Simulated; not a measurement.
**1T-NbSTe bilayer (like faces together) in a perpendicular field**

Wanted: the out-of-plane response of the 1T-NbSTe bilayer (like faces together). A positive field points along +c.

Main program and level: unnamed code; plane-wave DFT, PBEsol-D3(BJ), built-in PAW.

## 1. The starting structure

The cell holds 6 atoms: 2 Te, 2 Nb and 2 S. Its edges and angles: a = 3.724 Å, b = 3.724 Å, c = 50.048 Å, α = 90.0°, β = 90.0°, γ = 120.0°. Regions: layer 1: 1T-NbSTe, 3 atoms (1 Te, 1 Nb and 1 S); layer 2: 1T-NbSTe, 3 atoms (1 Te, 1 Nb and 1 S). Vacuum lies along c.

## 2. Relaxation

The starting cell is a guess, so the in-plane lattice and the atoms are relaxed first, with the slab cut off from its images along the normal.

The input, input.yaml:

```yaml
crystal:
  lattice:
    - [3.723864, 0.0, 0.0]
    - [-1.861932, 3.2249608242, 0.0]
    - [0.0, 0.0, 50.0479021658]
  atoms:
    - { symbol: Te, position: [0.6666666667, 0.3333333333, 0.4046123638] }
    - { symbol: Nb, position: [0.0, 0.0, 0.4427804476], spin: 1.0 }
    - { symbol: S, position: [0.3333333333, 0.6666666667, 0.4700287138] }
    - { symbol: Te, position: [0.0, 0.0, 0.5953876362] }
    - { symbol: Nb, position: [0.3333333333, 0.6666666667, 0.5572195524], spin: 1.0 }
    - { symbol: S, position: [0.6666666667, 0.3333333333, 0.5299712862] }
  periodic: [true, true, false]
magnetization:
  spin_polarized: true
kpoints:
  mp_grid: { grid: [12, 12, 1] }
hamiltonian:
  xc: pbesol
  dispersion: d3bj
scf:
  occupations: { method: fermi_dirac, width: 0.05 }
  convergence: { dr2_threshold: 1.0e-09 }
relax:
  f_tol: 0.004
  max_steps: 90
  cell: {}
output:
  write_potential: true
  write_density: true
  volumetric_format: npy
```

The run is started by

```bash
> dft run input.yaml --threads 4 --pin off --max-ram 6144MiB --backend cpu --events-out ev --progress --plain --runs-dir out
```

Numbers of over 12 decimals in the logs are rounded to 6 here.

Output:

```text
Warning: relax.cell: scf.convergence.dr2_threshold = 1e-9 eV is looser than the 1.5701854066e-10 eV advised for a relaxation that steers and ends on the stress (1e-10 eV for each atom of the cell: 6, times the square of relax.cell.stress_2d_tol = 0.05 N/m over 19.5 Å (the atoms' height at the walk's start and 5 Å past either face), 2.558e-2 GPa, over a crystal's default 0.05). What an SCF threshold leaves in a stress goes as its square root, and in the free energy as the threshold itself, and one threshold admits the most on a small cell: [figures from the program's tests cut] Set scf.convergence.dr2_threshold to 1.5701854066e-10 eV or tighter. [rest of the remark cut]
Engine: dft, aarch64-unknown-linux-gnu
Pseudopotentials: kind: paw
Pseudopotential: Te, paw, valence charge 16, recommended cutoff 420 eV (normal), Te.paw
Pseudopotential: Nb, paw, valence charge 13, recommended cutoff 420 eV (normal), Nb.paw
Pseudopotential: S, paw, valence charge 6, recommended cutoff 420 eV (normal), S.paw
Functional definition: PBEsol
  exchange = pbesol_x
  correlation = pbesol_c
Crystal: 6 atoms, lattice volume = 601.041 Å³
Basis set: ecut = 420 eV, 11843 PW (Γ), exchange–correlation on 50×50×720 points (8 copies of the dense FFT grid, shifted against one another)
Bands: 44, of which v1, the nominal top of the filled ones, is band 35 counted from 1 (34 counted from 0)
Symmetry: 6 space group operations
Space group: P3m1 (ITA 156), of the structure as read, at distance tolerance 8.4e-5 Å
Magnetic group: BNS 156.49 (UNI 1279), of the structure as read, at distance tolerance 8.4e-5 Å
k-points: 19 of 144 (time reversal used)
Non-local potential: Te, projectors of the file, l = 0: 2, l = 1: 2, l = 2: 2, l = 3: 2
Non-local potential: Nb, projectors of the file, l = 0: 3, l = 1: 2, l = 2: 2, l = 3: 1
Non-local potential: S, projectors of the file, l = 0: 2, l = 1: 2, l = 2: 2
PAW form: soft (Blöchl's): semilocal exchange-correlation on the pseudo side does not see the compensation charge
PAW frozen core: Te, regenerated for the run's functional, and the local potential with it (the file was generated under x = pbe(κ = 0.804, μ = 0.219515), c = pbe(β = 0.066725))
PAW frozen core: Nb, regenerated for the run's functional, and the local potential with it (the file was generated under x = pbe(κ = 0.804, μ = 0.219515), c = pbe(β = 0.066725))
PAW frozen core: S, regenerated for the run's functional, and the local potential with it (the file was generated under x = pbe(κ = 0.804, μ = 0.219515), c = pbe(β = 0.066725))
PAW one-centre angular grid: Te, 590 points (default); XC on 64 Gauss nodes
PAW one-centre angular grid: Nb, 590 points (default); XC on 64 Gauss nodes
PAW one-centre angular grid: S, 110 points (default); XC on 64 Gauss nodes
Initial density: superposition of atomic densities (neutral atoms: chi_scale 0, normalization atom)
Starting moments: Σ|m| = 2 μB on 2 of 6 sites
Initial wavefunctions: pseudopotential atomic-orbital guess
Functional: x = pbesol(κ = 0.804, μ = 0.123457), c = pbesol(β = 0.046)
SCF iter   1: F=—  HF=-24569.986246 eV  |F-HF|=—  |Δ(HF+E_count)|=         —  Δρ=1.53e-2 (↑1.53e-2 ↓1.23e-2)  dr2=8.29e0  dr2_m=4.58e-2  M=1.393 μB ∫|m|=1.620 μB  β_m=0.30  ethr=3.10e-3  ⟨swp⟩=16.2  Hψ=11332  notcnv=0
Mixer restart at iter 1: flushing history
preconditioner: auto → LDOS  [metal: Δε(μ)=0.042 eV  Ē_g=7.375 eV  σ=0.050 eV  W_gap=0.21  n_scr=30 (ndim 8)  ℏωp=8.8 eV  f_vac=0.722  D(μ)=3.32/eV (n_scr^D=14)]
spin=Collinear: LDOS preconditioning applied to the charge; magnetization (m = ρ↑ − ρ↓) channel mixes plain (no charge-response kernel on spin).
SCF iter   2: F=—  HF=-24569.252551 eV  |F-HF|=—  |Δ(HF+E_count)|=   7.34e-1  Δρ=9.36e-3 (↑9.36e-3 ↓7.70e-3)  dr2=2.95e0  dr2_m=2.17e-2  M=1.339 μB ∫|m|=1.579 μB  β_m=0.49  ethr=3.10e-3  ⟨swp⟩=3.6  Hψ=3431  notcnv=0  defer=48
SCF iter   3: F=—  HF=-24569.202447 eV  |F-HF|=—  |Δ(HF+E_count)|=   5.01e-2  Δρ=2.46e-3 (↑2.35e-3 ↓2.46e-3)  dr2=6.62e-2  dr2_m=2.93e-3  M=1.223 μB ∫|m|=1.444 μB  β_m=0.63  ethr=3.10e-3  ⟨swp⟩=3.2  Hψ=3495  notcnv=0  defer=48
SCF iter   4: F=—  HF=-24569.244808 eV  |F-HF|=—  |Δ(HF+E_count)|=         —  Δρ=1.83e-3 (↑1.83e-3 ↓1.54e-3)  dr2=4.87e-3  dr2_m=1.48e-2  M=0.865 μB ∫|m|=1.031 μB  β_m=0.63  ethr=9.46e-5  ⟨swp⟩=4.0  Hψ=4092  notcnv=0  defer=31
SCF iter   5: F=—  HF=-24569.247365 eV  |F-HF|=—  |Δ(HF+E_count)|=   2.56e-3  Δρ=1.19e-3 (↑1.19e-3 ↓1.17e-3)  dr2=1.54e-4  dr2_m=7.62e-3  M=0.729 μB ∫|m|=0.866 μB  β_m=0.59  ethr=6.96e-6  ⟨swp⟩=3.2  Hψ=3164  notcnv=0  defer=31
SCF iter   6: F=—  HF=-24569.251694 eV  |F-HF|=—  |Δ(HF+E_count)|=   4.33e-3  Δρ=6.82e-4 (↑6.18e-4 ↓6.82e-4)  dr2=3.50e-4  dr2_m=2.28e-3  M=0.475 μB ∫|m|=0.560 μB  β_m=0.77  ethr=2.20e-7  ⟨swp⟩=5.1  Hψ=5158  notcnv=0  defer=31
SCF iter   7: F=—  HF=-24569.254029 eV  |F-HF|=—  |Δ(HF+E_count)|=   2.34e-3  Δρ=2.19e-4 (↑2.17e-4 ↓2.19e-4)  dr2=9.63e-5  dr2_m=2.38e-4  M=0.206 μB ∫|m|=0.237 μB  β_m=0.89  ethr=2.20e-7  ⟨swp⟩=4.3  Hψ=4745  notcnv=0  defer=31
SCF iter   8: F=—  HF=-24569.254549 eV  |F-HF|=—  |Δ(HF+E_count)|=   5.20e-4  Δρ=8.54e-5 (↑8.54e-5 ↓6.98e-5)  dr2=5.32e-5  dr2_m=2.35e-5  M=0.056 μB ∫|m|=0.063 μB  β_m=0.79  ethr=1.38e-7  ⟨swp⟩=4.1  Hψ=4203  notcnv=0  defer=31
SCF iter   9: F=—  HF=-24569.254562 eV  |F-HF|=—  |Δ(HF+E_count)|=   1.34e-5  Δρ=2.79e-5 (↑2.79e-5 ↓2.49e-5)  dr2=5.65e-6  dr2_m=3.18e-6  M=0.014 μB ∫|m|=0.015 μB  β_m=0.83  ethr=7.59e-8  ⟨swp⟩=3.0  Hψ=3678  notcnv=0  defer=31
SCF iter  10: F=—  HF=-24569.254565 eV  |F-HF|=—  |Δ(HF+E_count)|=   2.87e-6  Δρ=8.64e-6 (↑8.64e-6 ↓7.45e-6)  dr2=2.63e-7  dr2_m=3.07e-7  M=-0.007 μB ∫|m|=0.009 μB  β_m=0.92  ethr=8.08e-9  ⟨swp⟩=3.5  Hψ=3964  notcnv=0  defer=31
SCF iter  11: F=—  HF=-24569.254566 eV  |F-HF|=—  |Δ(HF+E_count)|=   8.54e-7  Δρ=4.73e-6 (↑4.63e-6 ↓4.73e-6)  dr2=5.25e-8  dr2_m=1.10e-7  M=-0.003 μB ∫|m|=0.004 μB  β_m=0.93  ethr=3.75e-10  ⟨swp⟩=3.8  Hψ=4083  notcnv=0  defer=31
SCF iter  12: F=—  HF=-24569.254566 eV  |F-HF|=—  |Δ(HF+E_count)|=   1.19e-7  Δρ=2.86e-6 (↑2.77e-6 ↓2.86e-6)  dr2=3.08e-8  dr2_m=4.07e-8  M=-0.001 μB ∫|m|=0.003 μB  β_m=0.96  ethr=7.49e-11  ⟨swp⟩=3.6  Hψ=3830  notcnv=0  defer=31
SCF iter  13: F=—  HF=-24569.254566 eV  |F-HF|=—  |Δ(HF+E_count)|=   2.86e-8  Δρ=2.09e-6 (↑2.03e-6 ↓2.09e-6)  dr2=7.73e-9  dr2_m=2.21e-8  M=0.001 μB ∫|m|=0.002 μB  β_m=0.98  ethr=4.40e-11  ⟨swp⟩=3.6  Hψ=3767  notcnv=0  defer=31
[...]
relax step   8: F+E_penalty+E_count = -24570.31557479 eV  Δ(F+E_penalty+E_count) = -6.753e-6 eV  max|allowed force component| = 3.228e-3 eV/Å  Δτ_max = 0.0028 Å  P = -0.042 N/m  Ω = 505.017 Å³  fix = [c, alpha, beta]  reactions: c -0.000 N/m  (8 SCF iters, accepted)
iter 1 solved again at ethr=3.33e-7 eV; its pass at ethr=3.10e-3 eV (dr2=2.33e-4 eV) is discarded
SCF iter   1: F=—  HF=-24570.315703 eV  |F-HF|=—  |Δ(HF+E_count)|=         —  Δρ=6.40e-7 (↑6.40e-7 ↓6.39e-7)  dr2=1.24e-8  dr2_m=3.17e-13  M=-0.000 μB ∫|m|=0.000 μB  β_m=0.65  ethr=3.33e-7  ⟨swp⟩=6.3  Hψ=18694  notcnv=0
eigensolver tolerance schedule: the retry pair's looser diagonalisation over-reported the residual by 18825.11 of it (diagonalisation noise at an unbounded share of the residual, at the tolerance the schedule requests for it); recorded, not acted on — ethr = c·dr2/N_el stays at c = 1.0e-1
preconditioner: auto → LDOS  [metal: Δε(μ)=0.036 eV  Ē_g=7.716 eV  σ=0.050 eV  W_gap=0.17  n_scr=26 (ndim 8)  ℏωp=9.6 eV  f_vac=0.728  D(μ)=5.79/eV (n_scr^D=22)]
spin=Collinear: LDOS preconditioning applied to the charge; magnetization (m = ρ↑ − ρ↓) channel mixes plain (no charge-response kernel on spin).
SCF iter   2: F=—  HF=-24570.315575 eV  |F-HF|=—  |Δ(HF+E_count)|=   1.29e-4  Δρ=5.05e-7 (↑5.05e-7 ↓5.05e-7)  dr2=7.63e-9  dr2_m=5.62e-14  M=-0.000 μB ∫|m|=0.000 μB  β_m=0.32  ethr=1.77e-11  ⟨swp⟩=6.3  Hψ=6722  notcnv=0
SCF iter   3: F=—  HF=-24570.315575 eV  |F-HF|=—  |Δ(HF+E_count)|=   2.28e-9  Δρ=2.78e-7 (↑2.78e-7 ↓2.78e-7)  dr2=2.26e-9  dr2_m=7.29e-14  M=-0.000 μB ∫|m|=0.000 μB  β_m=0.66  ethr=1.09e-11  ⟨swp⟩=2.2  Hψ=2210  notcnv=0
SCF iter   4: F=—  HF=-24570.315575 eV  |F-HF|=—  |Δ(HF+E_count)|=  6.91e-10  Δρ=1.38e-7 (↑1.38e-7 ↓1.38e-7)  dr2=1.35e-9  dr2_m=2.31e-14  M=-0.000 μB ∫|m|=0.000 μB  β_m=0.67  ethr=3.23e-12  ⟨swp⟩=2.9  Hψ=2841  notcnv=0
SCF iter   5: F=—  HF=-24570.315575 eV  |F-HF|=—  |Δ(HF+E_count)|=  3.53e-10  Δρ=1.24e-7 (↑1.23e-7 ↓1.24e-7)  dr2=1.10e-9  dr2_m=1.12e-14  M=-0.000 μB ∫|m|=0.000 μB  β_m=0.84  ethr=1.43e-12  ⟨swp⟩=14.4  Hψ=11102  notcnv=0
SCF iter   6: F=-24570.315575 eV  HF=-24570.315575 eV  |F-HF|=6.98e-10  |Δ(HF+E_count)|=  4.73e-11  Δρ=1.07e-7 (↑1.07e-7 ↓1.07e-7)  dr2=8.00e-10  dr2_m=2.98e-15  M=-0.000 μB ∫|m|=0.000 μB  ethr=1.43e-12  ⟨swp⟩=7.0  Hψ=7071  notcnv=0
the starting moments were not kept: the SCF closed with an absolute magnetisation of 3.5e-7 μB, where they sum to 2 μB in size (2 sites). That is at most 0.1 of that sum. Measured as dr2_m measures the in/out step, that magnetisation stands 1.0e-14 eV from none, at or under the dr2_threshold of 1.0e-9 eV: it is no larger than a step whose dr2_m would equal this threshold.
SCF 9 converged in 6 iterations: F = -24570.315575 eV  dr2 = 8.00e-10
relax step   9: F+E_penalty+E_count = -24570.31557479 eV  Δ(F+E_penalty+E_count) = +2.256e-10 eV  max|allowed force component| = 3.230e-3 eV/Å  Δτ_max = 0.0000 Å  P = -0.042 N/m  Ω = 505.017 Å³  fix = [c, alpha, beta]  reactions: c -0.000 N/m  stress off target by 4.23e-2 N/m on what of the cell is left free  SCF on the basis re-selected at this cell (its energy is not comparable with the rows above)  (6 SCF iters)
basis re-selected at this cell: Δ(F+E_penalty+E_count) = +2.256e-10 eV, ΔP = +0.000 N/m vs the last step (what re-selecting the basis moved, of the pressure what is left beyond the Pulay correction that the steps carried, after the strain that the cell walked since its last selection, with what the two solves' SCF thresholds leave and, on support functions, any second-order correction that the steps lacked; it is no  [...]
WARN: The output density's exchange-correlation potential varies sharply where the density is thin. Do not read a vacuum level from v_tot or v_xc, or from such a field of the output density. On a cell that repeats whose density bears no net charge and no dipole along the vacuum's axis use v_es (v_loc + v_h of the components); under efield.dipole_correction with no amplitude use v_es + v_field, which holds any externa [...]
SCF converged after 6 iterations
Magnetization: -0.0000 μB (35.0000 up, 35.0000 down)
Absolute magnetization: 0.0000 μB (∫|ρ↑−ρ↓|, with the PAW one-centre terms)
Spin contamination: 0.0000 ħ² per cell (⟨S²⟩ above its minimum at these occupations)
Per-site moments (μB) at R_I (Å): [(5.2716484580158024e-9, 1.148621), (-1.1123949552507112e-7, 1.005698), (-9.182819218694345e-9, 1.005698), (1.7766358692102274e-9, 1.148134), (-6.627595753752715e-8, 1.006839), (-6.801986073249884e-9, 1.006839)]
Free energy (F): -24570.315575 eV
Harris-Foulkes:  -24570.315575 eV  (|F-HF|=6.98e-10)
Internal energy: -24570.268465 eV  (E = F + TS)
E sigma→0 (E₀):  -24570.292020 eV
Entropy (-TS):   -0.047109 eV (-7.852 meV/atom)
Fermi energy:    -4.374302 eV
--- Per-component energies (eV) ---
  E_band       = -1820.983965
  E_kinetic    = 1369.345435
  E_local      = -369927.082184  (includes V_loc(G=0)·N_el)
  E_nonlocal   = -315.745426
  E_hartree    = 184426.015426
  E_xc         = -790.475605
  E_vxc        = -811.430015  (∫ρ·V_xc dr)
  E_paw        = -16373.551134  (= ΣΔE_a)
  E_vpaw       = -988.102122  (= ΣTr[D̂ρ^β])
  E_aug_tail   = -0.000346  (compensation charges beyond the density's cutoff)
  E_ewald      = 177042.290556
  E_disp       = -2.316134  (pairwise vdW)
  E_core_change = 1.250947  (= ΣΔE_core)
  E_smearing   = -0.047109  (= −TS)
  E_closure    = -0.000000  (closes the sum)
  Σ components = -24570.315575   (vs F -24570.315575, Δ=0.00e0)
--- Forces (eV/Å), atoms counted from 1 ---
  atom   1  Te    -0.00000000    -0.00000000     0.00311555
  atom   2  Nb     0.00000000     0.00000000     0.00005155
  atom   3  S      0.00000000     0.00000000    -0.00316901
  atom   4  Te    -0.00000000    -0.00000000    -0.00323019
  atom   5  Nb     0.00000000     0.00000000     0.00030796
  atom   6  S      0.00000000     0.00000000     0.00292480
  max |Σ_I F_I| component: 6.60e-7 eV/Å
--- 2D stress c σ (N/m, compression-positive) ---
       -0.042252       0.000000      -0.000000
       -0.000000      -0.042252      -0.000000
       -0.000000      -0.000000      -0.000000
  P = ½ c Tr σ = -0.0423 N/m
--- Band table (eV; the first three rows and the last of 38) ---
  k-point 0 ↑: bands = [... 31 lower, -4.2867, -4.2867, -4.2565, -4.2565, -3.3676, -3.3676, -3.2681, -3.2089, ... 5 higher]
  k-point 1 ↑: bands = [... 31 lower, -4.7763, -4.5650, -4.4934, -4.3700, -3.9130, -3.2204, -3.1086, -2.9668, ... 5 higher]
  k-point 2 ↑: bands = [... 31 lower, -5.9302, -4.9222, -4.8555, -4.4555, -4.2718, -3.2656, -2.8637, -2.7975, ... 5 higher]
  k-point 18 ↓: bands = [... 31 lower, -7.2440, -7.2324, -7.0498, -3.6013, -3.5782, -3.1370, -3.0902, -2.9284, ... 5 higher]
  the weakly bound empty levels are not read free of the cell's end (no_gap_told)
--- Relaxed structure (7 steps of the walk, 7 accepted, 2 SCFs on fresh bases) ---
  F+E_penalty+E_count = -24570.31557479 eV   max|allowed force component| = 3.230e-3 eV/Å   (the final SCF, on the basis selected at the relaxed cell)
  cell:  # Å, volume = 505.0166 Å³
    - [3.413458, 0, 0]
    - [-1.706729, 2.956141, 0]
    - [0, 0, 50.0479021658]
  atoms:
    - { symbol: Te, position: [0.666667, 0.333333, 0.406217] }
    - { symbol: Nb, position: [7.874119466444858e-19, 1.574823893288971e-18, 0.445523] }
    - { symbol: S, position: [0.333333, 0.666667, 0.474202] }
    - { symbol: Te, position: [-4.581586269523842e-19, -9.16317253904767e-19, 0.593792] }
    - { symbol: Nb, position: [0.333333, 0.666667, 0.554520] }
    - { symbol: S, position: [0.666667, 0.333333, 0.525747] }
```

The job ended after 4.9 min (4 threads of Arm Neoverse V2, shared host; peak memory 1.5 GiB).

Relaxation path:

```tsv
step	energy less that of the first step (eV)	largest force component (eV/Å)	volume (Å³)
1	0.0000	0.7550	601.04
2	-0.7754	0.9130	543.52
3	-1.0480	0.3458	506.22
4	-1.0591	0.1790	503.73
5	-1.0628	0.0275	505.24
6	-1.0633	0.0038	505.02
7*	-1.0610	0.0043	505.02
8	-1.0610	0.0032	505.02
9*	-1.0610	0.0032	505.02
```

Relaxation steps marked * repeat the geometry before them on a plane-wave basis chosen anew for their cell, so energy and pressure can jump there.

The run keeps the 6 symmetry operations that it works with, so distortions that break them were not tested.

```tsv
cell as run	before	after	change
a (Å)	3.724	3.413	-8.3 %
b (Å)	3.724	3.413	-8.3 %
```

The atoms that moved most (Å, along periodic axes as changes of fractional coordinates times the final cell, across vacuum about the mean position):

```tsv
atom	dx	dy	dz	length
S6	0.000	0.000	-0.211	0.211
S3	0.000	0.000	0.209	0.209
Nb2	0.000	0.000	0.137	0.137
Nb5	0.000	0.000	-0.135	0.135
Te1	0.000	0.000	0.080	0.080
Te4	0.000	0.000	-0.080	0.080
```

The relaxed structure:

```xyz
6
Lattice="3.4135 0.0000 0.0000 -1.7067 2.9561 0.0000 0.0000 0.0000 50.0479" Properties=species:S:1:pos:R:3
Te    1.7067    0.9854   20.3303
Nb    0.0000    0.0000   22.2975
S     0.0000    1.9708   23.7328
Te    0.0000    0.0000   29.7181
Nb    0.0000    1.9708   27.7526
S     1.7067    0.9854   26.3125
```

Numbers from this step:

```yaml
energy_at_zero_smearing: -24570.2920 eV
```

The lattice constant a goes from 3.724 to 3.413 Å.

(Part 1 of 3 ends here.)

[Logs are printed without paths, hosts, clocks, repeated set-up lines and the standing remarks that a program may print on its own settings, such as how far it seeks lower states.]

[Hosts, paths, dates, database ids (printed as entryN), source tags and the programs' standing remarks are cut or masked in the printed files.]

[Maps of the electrostatic potential energy from the program leave out the sawtooth potential of an applied field or a dipole correction, so their vacuum need not be flat; planar profiles and work functions include it.]
